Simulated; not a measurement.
# RuF2 (1T sheet): Hubbard U and Hund's J by constrained RPA, part 2 of 3

Wanted: the parameters of a Hubbard-Kanamori model for RuF2 (1T sheet).

Non-magnetic LDA, then constrained RPA, plane waves, PAW.

So far. Step 2 (LDA bands and orbital weights): The gap is indirect, with the least direct gap 0.33 eV higher. Step 3 (Constrained RPA: Ru eg, bands c1 to c2, 6×6×1 mesh …): On the Ru eg shell, screening brings the on-site interaction from 13.9 eV down to U = 4.32 eV.

## 4. Constrained RPA: Ru t2g, bands v3 to v1, 6×6×1 mesh, medium accuracy

Level of this step: constrained RPA on LDA, plane waves, PAW.

input.yaml reads:

```yaml
crystal:
  lattice:
    - [0.0, 2.24804729, 2.24804729]
    - [2.24804729, -2.24804729, 0.0]
    - [16.73236119, 16.73236119, -16.73236119]
  atoms:
    - { symbol: Ru, position: [0.0, 0.0, 0.320735268] }
    - { symbol: F, position: [0.3333333333, 0.6666666667, 0.3532931425] }
    - { symbol: F, position: [0.6666666667, 0.3333333333, 0.2881773934] }
  periodic: [true, true, false]
kpoints:
  mp_grid: { grid: [12, 12, 1] }
hamiltonian:
  xc: lda
scf:
  occupations: { method: gaussian, width: 0.08 }
  n_extra_bands: 19
  max_iter: 150
  lower_state_search: "off"
output:
  crpa:
    kmesh: [6, 6, 1]
    target_bands: [v3, v1]
    projections: [{ species: Ru, l: d, shell: 4, orbitals: [dxz, dyz, dxy] }]
  local_orbitals:
    kmesh: [12, 12, 1]
    orbitals: [{ species: Ru, l: d, shell: 4, orbitals: [dxz, dyz, dxy] }]
    window: { bands: [v3, v1] }
    seedname: lo
```

The run is started by

```console
dft run input.yaml --threads 4 --pin off --max-ram 14745MiB --backend cpu --events-out ev --progress --plain --runs-dir out
```

Numbers of over 12 decimals in the logs are rounded to 6 here.

The log of the run:

```text
[...]
Crystal: 3 atoms, lattice volume = 253.682 Å³
Basis set: ecut = 420 eV, 4981 PW (Γ)
Bands: 34, of which v1, the nominal top of the filled ones, is band 15 counted from 1 (14 counted from 0)
Symmetry: 12 space group operations
[...]
k-points: 19 of 144
[...]
SCF iter   1: F=—  HF=-7342.392020 eV  |F-HF|=—  |Δ(HF+E_count)|=         —  Δρ=7.88e-3  dr2=1.05e-1  ethr=1.77e-3  ⟨swp⟩=9.6  Hψ=4311  notcnv=0  defer=143
[...]
SCF iter   7: F=-7342.365065 eV  HF=-7342.365065 eV  |F-HF|=5.51e-10  |Δ(HF+E_count)|=   7.28e-7  Δρ=4.48e-6  dr2=2.12e-8  ethr=3.33e-10  ⟨swp⟩=24.4  Hψ=6591  notcnv=0
SCF 1 converged in 7 iterations: F = -7342.365065 eV  dr2 = 2.12e-8
[...]
cRPA screening: q 1/36
cRPA screening: q 2/36
cRPA screening: q 8/36 (q-point 3)
cRPA screening: q 14/36 (q-point 4)
cRPA screening: q 17/36 (q-point 8)
cRPA screening: q 23/36 (q-point 9)
cRPA screening: q 35/36 (q-point 15)
SCF converged after 7 iterations
Free energy (F): -7342.365065 eV
[...]
Internal energy: -7342.365065 eV  (E = F + TS)
E sigma→0 (E₀):  -7342.365065 eV
Fermi energy:    -4.653738 eV
[...]
--- Band table (eV; the first three rows and the last of 19) ---
  k-point 0: bands = [... 11 lower, -11.5264, -6.1987, -6.1987, -5.0195, -3.2844, -3.2844, -2.7720, -0.9866 (-0.9866°), ... 15 higher]
  k-point 1: bands = [... 11 lower, -11.4831, -6.1872, -6.1182, -5.0380, -3.4469, -3.3018, -2.5590, -0.7894 (-0.7895°), ... 15 higher]
  k-point 2: bands = [... 11 lower, -11.3877, -6.1643, -5.9137, -5.1097, -3.7868, -3.3406, -1.9389, -0.3040 (-0.3040°), ... 15 higher]
  k-point 18: bands = [... 11 lower, -12.0627, -5.8455, -5.5894, -5.5894, -3.9028, -3.9028, 3.9346, 4.1308, ... 15 higher]
  ° read free of the cell's end (the report's vacuum.weakly_bound_levels)
[...]
χ-basis size per q: N_G = 817..939
[...]
Site 0, 4D, 3 of 5 d orbitals (Wannier functions 1, 2, 3; wannier90's mr 2, 3, 5):
      screened: U = 4.6709 eV, U' = 3.8162 eV, J = 0.3913 eV
      screened, to within: U = 1.7e-2 eV, U' = 1.7e-2 eV, J = 1.3e-3 eV
      bare: V = 14.6985 eV, V' = 13.5066 eV, J = 0.5692 eV
[...]
```

Run time: 62 s. Hardware: 4 threads of Arm Neoverse V1, shared host; peak memory 1.4 GiB; 3.9 min of CPU time.

Numbers from this step:

```yaml
u: 4.671 eV
u_prime_inter_orbital: 3.816 eV
j: 0.3913 eV
bare_v: 14.70 eV
bare_j: 0.5692 eV
stated_bound_on_u: 0.01609 eV
u_over_bare_v: 0.3178
electrons_in_the_window: 6
head_of_the_constrained_inverse_dielectric_matrix: 0.7177
least_eigenvalue_of_the_projection_s_overlap: 0.7512
target_functions: 3
bands_in_the_sums: 30
r_m_s_miss_of_the_model_bands: 7.24e-6 eV
width_of_the_target_bands: 1.179 eV
weight_of_the_projected_orbitals_in_the_window: 0.9133
```

On the Ru t2g shell, screening brings the on-site interaction from 14.7 eV down to U = 4.67 eV.

Kanamori averages over each shell's functions. Crpa shells, by row:

| site | element | shell | orbitals | U (eV) | U' (eV) | J (eV) | bare V (eV) | bare V' (eV) | bare J (eV) | bound on U (eV) |
| --- | --- | --- | --- | --- | --- | --- | --- | --- | --- | --- |
| 1 | Ru | 4D | 3 | 4.671 | 3.816 | 0.3913 | 14.7 | 13.51 | 0.5692 | 0.01609 |

Density-density elements U_iijj, eV. U matrix, by row:

| orbital | Ru1 dxz | Ru1 dyz | Ru1 dxy |
| --- | --- | --- | --- |
| Ru1 dxz | 4.671 | 3.816 | 3.816 |
| Ru1 dyz | 3.816 | 4.671 | 3.816 |
| Ru1 dxy | 3.816 | 3.816 | 4.671 |

Exchange elements U_ijji, eV. J matrix, by row:

| orbital | Ru1 dxz | Ru1 dyz | Ru1 dxy |
| --- | --- | --- | --- |
| Ru1 dxz | - | 0.391 | 0.391 |
| Ru1 dyz | 0.391 | - | 0.391 |
| Ru1 dxy | 0.391 | 0.391 | - |

Projected local orbitals of the target window. Electronic bands along the path, in eV, zero at the Fermi level; # counts the bands kept:

| point | #1 | #2 | #3 |
| --- | --- | --- | --- |
| Γ | -1.54 | -1.54 | -0.37 |
| halfway | -1.49 | -1.02 | -0.59 |
| M | -1.49 | -0.90 | -0.69 |
| halfway | -1.29 | -0.97 | -0.79 |
| K | -1.19 | -0.94 | -0.94 |
| halfway | -1.33 | -1.05 | -0.64 |
| Γ | -1.54 | -1.54 | -0.37 |

The same for Kohn-Sham, solved directly:

| point | #1 | #2 | #3 |
| --- | --- | --- | --- |
| Γ | -1.54 | -1.54 | -0.37 |
| M | -1.49 | -0.90 | -0.69 |
| K | -1.19 | -0.94 | -0.94 |
| Γ | -1.54 | -1.54 | -0.37 |

The first set of electronic bands as a text plot (rows in eV):

```
   -0.4 |*****                                             ******
   -0.4 |     **                                         **
   -0.5 |       **
   -0.5 |                                             ***
   -0.6 |         **
   -0.6 |                                           **
   -0.7 |           **    ******
   -0.7 |               **      ***               **
   -0.8 |             **           *           ***
   -0.8 |               **          **       **
   -0.9 |           **    *****       **   **
   -0.9 |                      ****     ***
   -1.0 |                          ******  **
   -1.0 |         **                              ****
   -1.1 |                                    *****
   -1.1 |                                    *****    ***
   -1.2 |       **                    *******
   -1.2 |                           **            **
   -1.3 |                          *                     **
   -1.3 |     **                                    **
   -1.4 |                         *
   -1.4 |   **                  **                    ***  **
   -1.5 |         **************                         **
   -1.5 |*********                                         ******
         Γ                   M           K                      Γ
```

Onsite levels, by row:

| orbital | level less Fermi level (eV) |
| --- | --- |
| Ru1 dxz | -1.028 |
| Ru1 dyz | -1.028 |
| Ru1 dxy | -1.028 |

Largest distinct elements between sites. Hoppings, by row:

| from | to | cell | distance (Å) | t (eV) |
| --- | --- | --- | --- | --- |
| Ru1 dxz | Ru1 dxz | -1 -1 0 | 3.179 | -0.1292 |
| Ru1 dyz | Ru1 dxy | -1 0 0 | 3.179 | -0.0652 |
| Ru1 dxy | Ru1 dxy | -1 -1 0 | 3.179 | 0.0491 |
| Ru1 dyz | Ru1 dxy | 1 1 0 | 3.179 | -0.0317 |
| Ru1 dxz | Ru1 dxz | 2 2 0 | 6.358 | -0.0209 |
| Ru1 dxz | Ru1 dxz | 1 2 0 | 5.507 | -0.0092 |
| Ru1 dyz | Ru1 dxz | 0 2 0 | 6.358 | -0.0038 |
| Ru1 dxy | Ru1 dxy | 2 2 0 | 6.358 | 0.0031 |
| Ru1 dxz | Ru1 dyz | 1 2 0 | 5.507 | -0.0025 |
| Ru1 dyz | Ru1 dxz | -2 -1 0 | 5.507 | -0.0025 |
| Ru1 dxz | Ru1 dxy | 0 2 0 | 6.358 | -0.002 |
| Ru1 dyz | Ru1 dyz | 3 1 0 | 8.411 | 0.0017 |

## 5. Constrained RPA: Ru d, bands v3 to c2, 6×6×1 mesh, medium accuracy

input.yaml, the sections that differ from step 4:

```yaml
output:
  crpa:
    kmesh: [6, 6, 1]
    target_bands: [v3, c2]
    projections: [{ species: Ru, l: d, shell: 4 }]
  local_orbitals:
    kmesh: [12, 12, 1]
    orbitals: [{ species: Ru, l: d, shell: 4 }]
    window: { bands: [v3, c2] }
    seedname: lo
# crystal, kpoints, hamiltonian, scf: as in step 4
```

The log of the run:

```text
[...]
Crystal: 3 atoms, lattice volume = 253.682 Å³
Basis set: ecut = 420 eV, 4981 PW (Γ)
Bands: 34, of which v1, the nominal top of the filled ones, is band 15 counted from 1 (14 counted from 0)
Symmetry: 12 space group operations
[...]
k-points: 19 of 144
[...]
SCF iter   1: F=—  HF=-7342.392020 eV  |F-HF|=—  |Δ(HF+E_count)|=         —  Δρ=7.88e-3  dr2=1.05e-1  ethr=1.77e-3  ⟨swp⟩=9.6  Hψ=4311  notcnv=0  defer=143
[...]
SCF iter   7: F=-7342.365065 eV  HF=-7342.365065 eV  |F-HF|=5.51e-10  |Δ(HF+E_count)|=   7.28e-7  Δρ=4.48e-6  dr2=2.12e-8  ethr=3.33e-10  ⟨swp⟩=24.4  Hψ=6591  notcnv=0
SCF 1 converged in 7 iterations: F = -7342.365065 eV  dr2 = 2.12e-8
[...]
cRPA screening: q 1/36
cRPA screening: q 2/36
cRPA screening: q 8/36 (q-point 3)
cRPA screening: q 14/36 (q-point 4)
cRPA screening: q 17/36 (q-point 8)
cRPA screening: q 23/36 (q-point 9)
cRPA screening: q 35/36 (q-point 15)
SCF converged after 7 iterations
Free energy (F): -7342.365065 eV
[...]
Internal energy: -7342.365065 eV  (E = F + TS)
E sigma→0 (E₀):  -7342.365065 eV
Fermi energy:    -4.653738 eV
[...]
--- Band table (eV; the first three rows and the last of 19) ---
  k-point 0: bands = [... 11 lower, -11.5264, -6.1987, -6.1987, -5.0195, -3.2844, -3.2844, -2.7720, -0.9866 (-0.9866°), ... 15 higher]
  k-point 1: bands = [... 11 lower, -11.4831, -6.1872, -6.1182, -5.0380, -3.4469, -3.3018, -2.5590, -0.7894 (-0.7895°), ... 15 higher]
  k-point 2: bands = [... 11 lower, -11.3877, -6.1643, -5.9137, -5.1097, -3.7868, -3.3406, -1.9389, -0.3040 (-0.3040°), ... 15 higher]
  k-point 18: bands = [... 11 lower, -12.0627, -5.8455, -5.5894, -5.5894, -3.9028, -3.9028, 3.9346, 4.1308, ... 15 higher]
  ° read free of the cell's end (the report's vacuum.weakly_bound_levels)
[...]
χ-basis size per q: N_G = 817..939
[...]
Site 0, 4D, 5 of 5 d orbitals (Wannier functions 1, 2, 3, 4, 5; wannier90's mr 1, 2, 3, 4, 5):
      screened: U = 6.5271 eV, U' = 5.6923 eV, J = 0.4070 eV
      screened d-shell averages: U_bar = F0 = 5.8593 eV, J_bar = 0.5740 eV
      screened, to within: U = 1.2e-2 eV, U' = 1.2e-2 eV, J = 5.9e-4 eV
      screened d-shell averages, to within: U_bar = 1.1e-2 eV, J_bar = 8.1e-4 eV
      bare: V = 14.7634 eV, V' = 13.6399 eV, J = 0.5335 eV
      bare d-shell averages: V_bar = F0 = 13.8646 eV, J_bar = 0.7582 eV
[...]
```

The job ended after 2.4 min (4 threads; peak memory 1.5 GiB).

This step gave:

| Quantity | Value |
| --- | --- |
| U | 6.527 eV |
| U prime (inter-orbital) | 5.692 eV |
| J | 0.4070 eV |
| bare V | 14.76 eV |
| bare J | 0.5335 eV |
| stated bound on U | 0.01142 eV |
| U over bare V | 0.4421 |
| electrons in the window | 6 |
| head of the constrained inverse dielectric matrix | 0.8205 |
| least eigenvalue of the projection's overlap | 0.7023 |
| target functions | 5 |
| bands in the sums | 34 |
| r.m.s. miss of the model bands | 1.51e-4 eV |
| width of the target bands | 2.914 eV |
| weight of the projected orbitals in the window | 0.8515 |

On the Ru d shell, screening brings the on-site interaction from 14.8 eV down to U = 6.53 eV.

Kanamori averages over each shell's functions. Crpa shells, by row:

| site | element | shell | orbitals | U (eV) | U' (eV) | J (eV) | bare V (eV) | bare V' (eV) | bare J (eV) | bound on U (eV) |
| --- | --- | --- | --- | --- | --- | --- | --- | --- | --- | --- |
| 1 | Ru | 4D | 5 | 6.527 | 5.692 | 0.407 | 14.76 | 13.64 | 0.5335 | 0.01142 |

Density-density elements U_iijj, eV. U matrix, by row:

| orbital | Ru1 dz2 | Ru1 dxz | Ru1 dyz | Ru1 dx2-y2 | Ru1 dxy |
| --- | --- | --- | --- | --- | --- |
| Ru1 dz2 | 6.345 | 5.806 | 5.806 | 5.405 | 5.518 |
| Ru1 dxz | 5.806 | 6.649 | 5.753 | 5.614 | 5.753 |
| Ru1 dyz | 5.806 | 5.753 | 6.649 | 5.614 | 5.753 |
| Ru1 dx2-y2 | 5.405 | 5.614 | 5.614 | 6.345 | 5.902 |
| Ru1 dxy | 5.518 | 5.753 | 5.753 | 5.902 | 6.649 |

Exchange elements U_ijji, eV. J matrix, by row:

| orbital | Ru1 dz2 | Ru1 dxz | Ru1 dyz | Ru1 dx2-y2 | Ru1 dxy |
| --- | --- | --- | --- | --- | --- |
| Ru1 dz2 | - | 0.331 | 0.331 | 0.47 | 0.476 |
| Ru1 dxz | 0.331 | - | 0.442 | 0.428 | 0.442 |
| Ru1 dyz | 0.331 | 0.442 | - | 0.428 | 0.442 |
| Ru1 dx2-y2 | 0.47 | 0.428 | 0.428 | - | 0.282 |
| Ru1 dxy | 0.476 | 0.442 | 0.442 | 0.282 | - |

Projected local orbitals of the target window. The electronic bands at the labelled points (eV, zero at the Fermi level; v1 is the highest filled band, c1 the lowest empty one):

| point | v3 | v2 | v1 | c1 | c2 |
| --- | --- | --- | --- | --- | --- |
| Γ | -1.54 | -1.54 | -0.37 | 1.37 | 1.37 |
| halfway | -1.49 | -1.02 | -0.59 | 0.57 | 1.29 |
| M | -1.49 | -0.90 | -0.69 | 0.39 | 1.35 |
| halfway | -1.29 | -0.97 | -0.79 | 0.49 | 1.10 |
| K | -1.19 | -0.94 | -0.94 | 0.75 | 0.75 |
| halfway | -1.33 | -1.05 | -0.64 | 0.60 | 1.08 |
| Γ | -1.54 | -1.54 | -0.37 | 1.37 | 1.37 |

The same for Kohn-Sham, solved directly:

| point | v3 | v2 | v1 | c1 | c2 |
| --- | --- | --- | --- | --- | --- |
| Γ | -1.54 | -1.54 | -0.37 | 1.37 | 1.37 |
| M | -1.49 | -0.90 | -0.69 | 0.39 | 1.35 |
| K | -1.19 | -0.94 | -0.94 | 0.75 | 0.75 |
| Γ | -1.54 | -1.54 | -0.37 | 1.37 | 1.37 |

The first set of electronic bands as a text plot (rows in eV):

```
    1.3 |+++++++++++++++++++++++                           ++++++
    1.2 |   ++                  +++                   +++++
    1.1 |                          ++             ++++     ++
    0.9 |     ++                     +       +++++
    0.8 |                             +++  ++            ++
    0.7 |       ++                      +++++         +++
    0.6 |         ++                ++++     +++++++++
    0.5 |           ++         +++++
    0.3 |             +++++++++
    0.2 |
    0.1 |
    0.0 |
   -0.1 |
   -0.3 |
   -0.4 |*******                                           ******
   -0.5 |       **                                    *****
   -0.6 |         ****      ***                     **
   -0.8 |             ******   *****           *****
   -0.9 |           **  **********  ***********
   -1.0 |         **              *******  ****   ****
   -1.1 |       **                         *******    ***
   -1.2 |                          ********       **     **
   -1.4 |     **                ***                 *****  **
   -1.5 |***********************                         ********
         Γ                   M           K                      Γ
```

(Part 2 of 3 ends here.)

[Paths, hosts, dates, memory and timing lines, banners, echoed tables and standing remarks are left out of the program output.]

[Logs are printed without paths, hosts, clocks, repeated set-up lines and the standing remarks that a program may print on its own settings, such as how far it seeks lower states.]

[Runs of the session that timed out or met a known fault of the program may be left out.]

[Hosts, paths, dates, database ids (printed as entryN), source tags and the programs' standing remarks are cut or masked in the printed files.]
